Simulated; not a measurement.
## How strongly the parts of twisted Janus MoSSe bilayer, 21.79° (42 atoms) bind

How much energy holds the two parts of twisted Janus MoSSe bilayer, 21.79° (42 atoms) together, how does it fall off with distance, and how much does it hang on the functional?

Method: Kohn-Sham DFT, RPBE+D4, PAW (set soft_2), plane waves.

## (1) Starting point

The cell holds 42 atoms: 14 Mo, 14 S and 14 Se. Cell: a = 8.519 Å, b = 8.519 Å, c = 21.660 Å, α = 90.0°, β = 90.0°, γ = 120.0°. It derives from MoSeS (Janus MoSSe). Janus MoSSe (a = 3.22 Å) under Janus MoSSe (a = 3.22 Å), bilayer, commensurate cell of 7 unit cells a layer, twist 21.79 deg; facing planes 3.2 Å apart; 12 Å of vacuum; layers as built, displaced by a Gaussian of 0.01 Å. Regions: layer 1, 21 atoms (7 Mo, 7 S and 7 Se); layer 2, 21 atoms (7 Mo, 7 S and 7 Se). Vacuum lies along c.

## (2) Single point at the start

A single point comes first, to see the forces before anything moves.

The input, input.yaml:

```yaml
crystal:
  lattice:
    - [8.5193, 0.0, 0.0]
    - [-4.25965, 7.37793, 0.0]
    - [0.0, 0.0, 21.66]
  atoms:
    - { symbol: Mo, position: [0.19102, 0.23751, 0.35627] }
    - { symbol: S, position: [0.23687, 0.04853, 0.42618] }
    - { symbol: Se, position: [0.23468, 0.04771, 0.27741] }
    - { symbol: Mo, position: [0.33205, 0.66574, 0.35555] }
    - { symbol: S, position: [0.37848, 0.47399, 0.42612] }
    - { symbol: Se, position: [0.38178, 0.47741, 0.27713] }
    - { symbol: Mo, position: [0.47689, 0.09519, 0.35623] }
    - { symbol: S, position: [0.52142, 0.90348, 0.42641] }
    - { symbol: Se, position: [0.52317, 0.90547, 0.27736] }
    - { symbol: Mo, position: [0.61966, 0.52585, 0.35576] }
    - { symbol: S, position: [0.66766, 0.33356, 0.42617] }
    - { symbol: Se, position: [0.6687, 0.33371, 0.27642] }
    - { symbol: Mo, position: [0.76112, 0.95141, 0.35496] }
    - { symbol: S, position: [0.80781, 0.76252, 0.42723] }
    - { symbol: Se, position: [0.80701, 0.76058, 0.27728] }
    - { symbol: Mo, position: [0.90588, 0.38214, 0.35566] }
    - { symbol: S, position: [0.95387, 0.19153, 0.42571] }
    - { symbol: Se, position: [0.95169, 0.19127, 0.27675] }
    - { symbol: Mo, position: [0.04594, 0.81126, 0.35601] }
    - { symbol: S, position: [0.0955, 0.61846, 0.42607] }
    - { symbol: Se, position: [0.0931, 0.61776, 0.2765] }
    - { symbol: Mo, position: [0.96486, 0.85032, 0.65301] }
    - { symbol: S, position: [0.91754, 0.61123, 0.72254] }
    - { symbol: Se, position: [0.91637, 0.61357, 0.57383] }
    - { symbol: Mo, position: [0.82143, 0.136, 0.65213] }
    - { symbol: S, position: [0.76981, 0.8976, 0.72259] }
    - { symbol: Se, position: [0.77186, 0.89724, 0.57372] }
    - { symbol: Mo, position: [0.10695, 0.56578, 0.65294] }
    - { symbol: S, position: [0.05849, 0.32601, 0.72337] }
    - { symbol: Se, position: [0.05767, 0.32593, 0.57422] }
    - { symbol: Mo, position: [0.39191, 0.99165, 0.65189] }
    - { symbol: S, position: [0.34837, 0.75872, 0.72213] }
    - { symbol: Se, position: [0.34288, 0.75453, 0.57373] }
    - { symbol: Mo, position: [0.24875, 0.27812, 0.65108] }
    - { symbol: S, position: [0.20264, 0.04094, 0.72311] }
    - { symbol: Se, position: [0.20177, 0.04197, 0.57375] }
    - { symbol: Mo, position: [0.53373, 0.70749, 0.65308] }
    - { symbol: S, position: [0.48699, 0.46791, 0.72213] }
    - { symbol: Se, position: [0.48801, 0.46915, 0.5746] }
    - { symbol: Mo, position: [0.67771, 0.42118, 0.65252] }
    - { symbol: S, position: [0.62974, 0.18208, 0.72315] }
    - { symbol: Se, position: [0.63101, 0.18551, 0.57447] }
kpoints:
  mp_grid: { grid: [3, 3, 1] }
hamiltonian:
  xc: rpbe
  dispersion: d4
scf:
  occupations: { method: gaussian, width: 0.025 }
output:
  forces: true
```

Started as:

```
> dft run input.yaml --threads 4 --pin off --max-ram 15872MiB --backend cpu --events-out ev --progress --plain --runs-dir out
```

Numbers of over 12 decimals in the logs are rounded to 6 here.

The log of the run:

```text
Engine: dft, aarch64-unknown-linux-gnu
Pseudopotentials: kind: paw
Pseudopotential: Mo, paw, valence charge 14, recommended cutoff 420 eV (normal), Mo.paw
Pseudopotential: S, paw, valence charge 6, recommended cutoff 420 eV (normal), S.paw
Pseudopotential: Se, paw, valence charge 16, recommended cutoff 420 eV (normal), Se.paw
[... 5 lines on functional and potentials left out ...]
Crystal: 42 atoms, lattice volume = 1361.435 Å³
Basis set: ecut = 420 eV, 26611 PW (Γ), exchange–correlation on 120×120×300 points (8 copies of the dense FFT grid, shifted against one another)
Bands: 294, of which v1, the nominal top of the filled ones, is band 252 counted from 1 (251 counted from 0)
Symmetry: 1 space group operations
Space group: P1 (ITA 1), of the structure as read, at distance tolerance 1.1e-4 Å
k-points: 5 of 9 (time reversal used)
[... 10 lines on functional and potentials left out ...]
Initial density: superposition of atomic densities (neutral atoms: chi_scale 0, normalization atom), corrected by the library's trained network
Initial wavefunctions: pseudopotential atomic-orbital guess
Functional: x = rpbe, c = pbe(β = 0.066725)
SCF iter   1: F=—  HF=-158876.701569 eV  |F-HF|=—  |Δ(HF+E_count)|=         —  Δρ=4.63e-3  dr2=8.62e-1  ethr=1.77e-3  ⟨swp⟩=7.0  Hψ=5707  notcnv=0  defer=21
preconditioner: auto → Resta (q_TF=auto, 2.312 Å⁻¹)  ε∞=5.5  [insulator: Δε(μ)=1.212 eV  Ē_g=7.571 eV  σ=0.025 eV  W_gap=1.00  n_scr=284 (ndim 8)  ℏωp=16.0 eV  f_vac=0.414  D(μ)=0.00/eV (n_scr^D=0)  ε∞_Penn≈5.5  vacuum switching on, ρ_ref=4.2e-3 e/Å³]
SCF iter   2: F=—  HF=-158876.723040 eV  |F-HF|=—  |Δ(HF+E_count)|=   2.15e-2  Δρ=2.76e-3  dr2=1.59e-1  ethr=1.71e-4  ⟨swp⟩=2.6  Hψ=1910  notcnv=0  defer=184
SCF iter   3: F=—  HF=-158876.732307 eV  |F-HF|=—  |Δ(HF+E_count)|=   9.27e-3  Δρ=1.58e-3  dr2=4.40e-2  ethr=3.16e-5  ⟨swp⟩=2.8  Hψ=1787  notcnv=0  defer=174
automatic band count: iteration 3 solves 292 bands in place of 294: the levels show a gap, and the empty bands left out lie too high to hold charge; the band table lists the bands solved (type scf.n_extra_bands for more)
SCF iter   4: F=—  HF=-158876.744345 eV  |F-HF|=—  |Δ(HF+E_count)|=   1.20e-2  Δρ=1.07e-3  dr2=3.99e-2  ethr=8.73e-6  ⟨swp⟩=2.4  Hψ=1813  notcnv=0  defer=174
SCF iter   5: F=—  HF=-158876.742739 eV  |F-HF|=—  |Δ(HF+E_count)|=   1.61e-3  Δρ=3.02e-4  dr2=3.90e-3  ethr=7.92e-6  ⟨swp⟩=2.0  Hψ=1764  notcnv=0  defer=174
SCF iter   6: F=—  HF=-158876.742673 eV  |F-HF|=—  |Δ(HF+E_count)|=   6.59e-5  Δρ=1.79e-4  dr2=9.71e-4  ethr=7.74e-7  ⟨swp⟩=2.8  Hψ=1958  notcnv=0  defer=170
SCF iter   7: F=—  HF=-158876.742815 eV  |F-HF|=—  |Δ(HF+E_count)|=   1.42e-4  Δρ=8.93e-5  dr2=1.90e-4  ethr=1.93e-7  ⟨swp⟩=2.4  Hψ=2090  notcnv=0  defer=165
SCF iter   8: F=—  HF=-158876.742901 eV  |F-HF|=—  |Δ(HF+E_count)|=   8.60e-5  Δρ=3.81e-5  dr2=2.74e-5  ethr=3.77e-8  ⟨swp⟩=2.0  Hψ=1997  notcnv=0  defer=165
SCF iter   9: F=—  HF=-158876.741511 eV  |F-HF|=—  |Δ(HF+E_count)|=   1.39e-3  Δρ=2.42e-5  dr2=1.87e-5  ethr=5.43e-9  ⟨swp⟩=2.8  Hψ=1931  notcnv=0  defer=165
SCF iter  10: F=—  HF=-158876.741516 eV  |F-HF|=—  |Δ(HF+E_count)|=   4.19e-6  Δρ=1.33e-5  dr2=5.77e-6  ethr=3.70e-9  ⟨swp⟩=2.0  Hψ=1779  notcnv=0  defer=165
SCF iter  11: F=—  HF=-158876.741518 eV  |F-HF|=—  |Δ(HF+E_count)|=   2.09e-6  Δρ=5.27e-6  dr2=6.02e-7  ethr=1.15e-9  ⟨swp⟩=2.2  Hψ=1786  notcnv=0  defer=165
SCF iter  12: F=—  HF=-158876.741519 eV  |F-HF|=—  |Δ(HF+E_count)|=   1.07e-6  Δρ=2.47e-6  dr2=1.67e-7  ethr=1.19e-10  ⟨swp⟩=2.6  Hψ=2240  notcnv=0  defer=165
SCF iter  13: F=—  HF=-158876.741519 eV  |F-HF|=—  |Δ(HF+E_count)|=   1.99e-7  Δρ=1.81e-6  dr2=1.34e-7  ethr=1.98e-11  ⟨swp⟩=5.0  Hψ=4778  notcnv=0
SCF iter  14: F=-158876.741519 eV  HF=-158876.741519 eV  |F-HF|=2.74e-9  |Δ(HF+E_count)|=   4.13e-9  Δρ=7.86e-7  dr2=1.86e-8  ethr=1.98e-11  ⟨swp⟩=2.0  Hψ=4455  notcnv=0
SCF 1 converged in 14 iterations: F = -158876.741519 eV  dr2 = 1.86e-8
  greatest PAW one-centre occupation: 1.000 electrons in one spin orbital (limit 2), on the Se atom at site 35 (counted from 0), in its partial waves of l = 2
SCF converged after 14 iterations
Free energy (F): -158876.741519 eV
Harris-Foulkes:  -158876.741519 eV  (|F-HF|=2.74e-9)
Internal energy: -158876.741519 eV  (E = F + TS)
E sigma→0 (E₀):  -158876.741519 eV
Fermi energy:    5.228132 eV
--- Per-component energies (eV) ---
  E_band       = -10343.846518
  E_kinetic    = 9355.409130
  E_local      = -323419.767545  (includes V_loc(G=0)·N_el)
  E_nonlocal   = -5985.191090
  E_hartree    = 157251.147890
  E_xc         = -5410.917166
  E_vxc        = -5824.287610  (∫ρ·V_xc dr)
  E_paw        = -80194.430126  (= ΣΔE_a)
  E_vpaw       = 1027.688549  (= ΣTr[D̂ρ^β])
  E_aug_tail   = -0.007675  (compensation charges beyond the density's cutoff)
  E_ewald      = 89567.228858
  E_disp       = -34.582297  (pairwise vdW)
  E_core_change = -5.631498  (= ΣΔE_core)
  E_smearing   = -0.000000  (= −TS)
  E_closure    = -0.000000  (closes the sum)
  Σ components = -158876.741519   (vs F -158876.741519, Δ=0.00e0)
--- Forces (eV/Å), atoms counted from 1 ---
  atom   1  Mo    -0.28287354     0.21867273    -0.42683033
  atom   2  S      0.26329202    -0.08891983    -0.04967083
  atom   3  Se     0.35293554     0.01482345    -0.07817963
  atom   4  Mo    -0.03692251     0.12200254     0.02144977
  atom   5  S      0.04355894     0.26197836     0.07235904
  atom   6  Se    -0.02424667    -0.16271250    -0.04330627
  atom   7  Mo    -0.35050788     0.08882371    -0.25451457
  atom   8  S      0.24551968     0.04874247     0.02554872
  atom   9  Se    -0.05655385    -0.07135654    -0.15522400
  atom  10  Mo     0.08674987    -0.39987525     0.17375123
  atom  11  S     -0.06642171     0.16970201     0.04069148
  atom  12  Se    -0.22390867    -0.01728151     0.24398669
  atom  13  Mo    -0.10866404     0.16521562     0.54580737
  atom  14  S      0.04729037    -0.00029844    -0.12960626
[...]
atom  41  S     -0.00221078     0.04795439    -0.08562290
  atom  42  Se     0.08820209    -0.22420348    -0.34808017
  max |Σ_I F_I| component: 7.35e-5 eV/Å
```

It took 2 min on 4 threads of Arm Neoverse V1, shared host; peak memory 6.6 GiB.

The column dr2 measures how far the density is from self-consistency, as an energy; F and HF (Harris–Foulkes) agree once it is small.

The r.m.s. force at the start is 0.21 eV/Å.

## (3) Relaxation

With the cell held, the atoms are moved downhill towards a nearby minimum.

The input, input.yaml:

```yaml
crystal:
  lattice:
    - [8.5193, 0.0, 0.0]
    - [-4.25965, 7.37793, 0.0]
    - [0.0, 0.0, 21.66]
  atoms:
    [... the 42 atom lines of step 2 ...]
kpoints:
  mp_grid: { grid: [3, 3, 1] }
hamiltonian:
  xc: rpbe
  dispersion: d4
scf:
  occupations: { method: gaussian, width: 0.025 }
output:
  forces: true
relax:
  f_tol: 0.05
  max_steps: 120
```

The log of the run:

```text
[...]
Crystal: 42 atoms, lattice volume = 1361.435 Å³
Basis set: ecut = 420 eV, 26611 PW (Γ), exchange–correlation on 120×120×300 points (8 copies of the dense FFT grid, shifted against one another)
Bands: 303, of which v1, the nominal top of the filled ones, is band 252 counted from 1 (251 counted from 0)
Symmetry: 1 space group operations
[...]
k-points: 5 of 9 (time reversal used)
[...]
SCF iter   1: F=—  HF=-158876.707427 eV  |F-HF|=—  |Δ(HF+E_count)|=         —  Δρ=4.63e-3  dr2=8.63e-1  ethr=1.77e-3  ⟨swp⟩=7.2  Hψ=6075  notcnv=0  defer=43
[...]
SCF iter   7: F=—  HF=-158876.741403 eV  |F-HF|=—  |Δ(HF+E_count)|=   1.58e-4  Δρ=8.81e-5  dr2=1.77e-4  ethr=1.80e-7  ⟨swp⟩=2.4  Hψ=2017  notcnv=0  defer=220
SCF iter   8: F=-158876.741499 eV  HF=-158876.741490 eV  |F-HF|=9.47e-6  |Δ(HF+E_count)|=   8.75e-5  Δρ=3.83e-5  dr2=2.88e-5  ethr=1.24e-8  ⟨swp⟩=3.0  Hψ=5319  notcnv=0
SCF 1 converged in 8 iterations: F = -158876.741499 eV  dr2 = 2.88e-5
[...]
relax step   1: F+E_penalty+E_count = -158876.74149943 eV  Δ(F+E_penalty+E_count) = +0.000e0 eV  max|allowed force component| = 8.376e-1 eV/Å  Δτ_max = 0.0000 Å  (8 SCF iters, dr2 threshold 6.25e-5 eV, accepted)
[...]
relax step   2: F+E_penalty+E_count = -158876.78770038 eV  Δ(F+E_penalty+E_count) = -4.620e-2 eV  max|allowed force component| = 3.979e-1 eV/Å  Δτ_max = 0.1334 Å  (9 SCF iters, dr2 threshold 4.38e-5 eV, accepted)
[...]
relax step   3: F+E_penalty+E_count = -158876.87728158 eV  Δ(F+E_penalty+E_count) = -8.958e-2 eV  max|allowed force component| = 2.287e-2 eV/Å  Δτ_max = 0.0638 Å  (9 SCF iters, dr2 threshold 9.90e-6 eV, accepted)
[...]
relax step   4: F+E_penalty+E_count = -158876.87728622 eV  Δ(F+E_penalty+E_count) = -4.644e-6 eV  max|allowed force component| = 2.277e-2 eV/Å  Δτ_max = 0.0000 Å  (5 SCF iters, accepted)
dispersion: the relaxed geometry stands within reach of a switch of an atom's C6, across which e_disp changes (each atom's share, over what another start of this relaxation can change, counted as every distance, on this fixed cell: site 0 (Mo), [...]
SCF converged after 5 iterations
Free energy (F): -158876.877286 eV
[...]
Internal energy: -158876.877286 eV  (E = F + TS)
E sigma→0 (E₀):  -158876.877286 eV
Fermi energy:    5.245812 eV
[...]
Σ components = -158876.877286   (vs F -158876.877286, Δ=0.00e0)
--- Forces (eV/Å), atoms counted from 1 ---
  atom   1  Mo     0.00234654     0.00415033    -0.00907258
  atom   2  S      0.00488120    -0.00473999     0.00112428
  atom   3  Se     0.00210554    -0.00226068    -0.01059245
  atom   4  Mo    -0.00002318     0.00075531    -0.00925736
[...]
atom  42  Se     0.01288912    -0.00808605    -0.00823775
  max |Σ_I F_I| component: 3.08e-5 eV/Å
--- Relaxed structure (4 steps of the walk, 4 accepted, 0 SCFs on fresh bases) ---
  F+E_penalty+E_count = -158876.87728622 eV   max|allowed force component| = 2.277e-2 eV/Å
  atoms:
    - { symbol: Mo, position: [0.189428, 0.237663, 0.358111] }
    - { symbol: S, position: [0.239345, 0.047682, 0.427460] }
    - { symbol: Se, position: [0.238183, 0.047280, 0.279458] }
    - { symbol: Mo, position: [0.333151, 0.667333, 0.358245] }
[...]
- { symbol: Se, position: [0.629387, 0.182161, 0.571235] }
```

Wall time 5.1 min (4 threads); peak memory 6.8 GiB.

Notices of the run: relaxed geometry near dispersion switch.

The relaxation converged after 4 steps, 0.136 eV below its start, with a largest force component of 0.023 eV/Å.

(Continued in part 2 of 3.)

[Logs are printed without paths, hosts, clocks, repeated set-up lines and the standing remarks that a program may print on its own settings, such as how far it seeks lower states.]

[Hosts, paths, dates, database ids (printed as entryN), source tags and the programs' standing remarks are cut or masked in the printed files.]
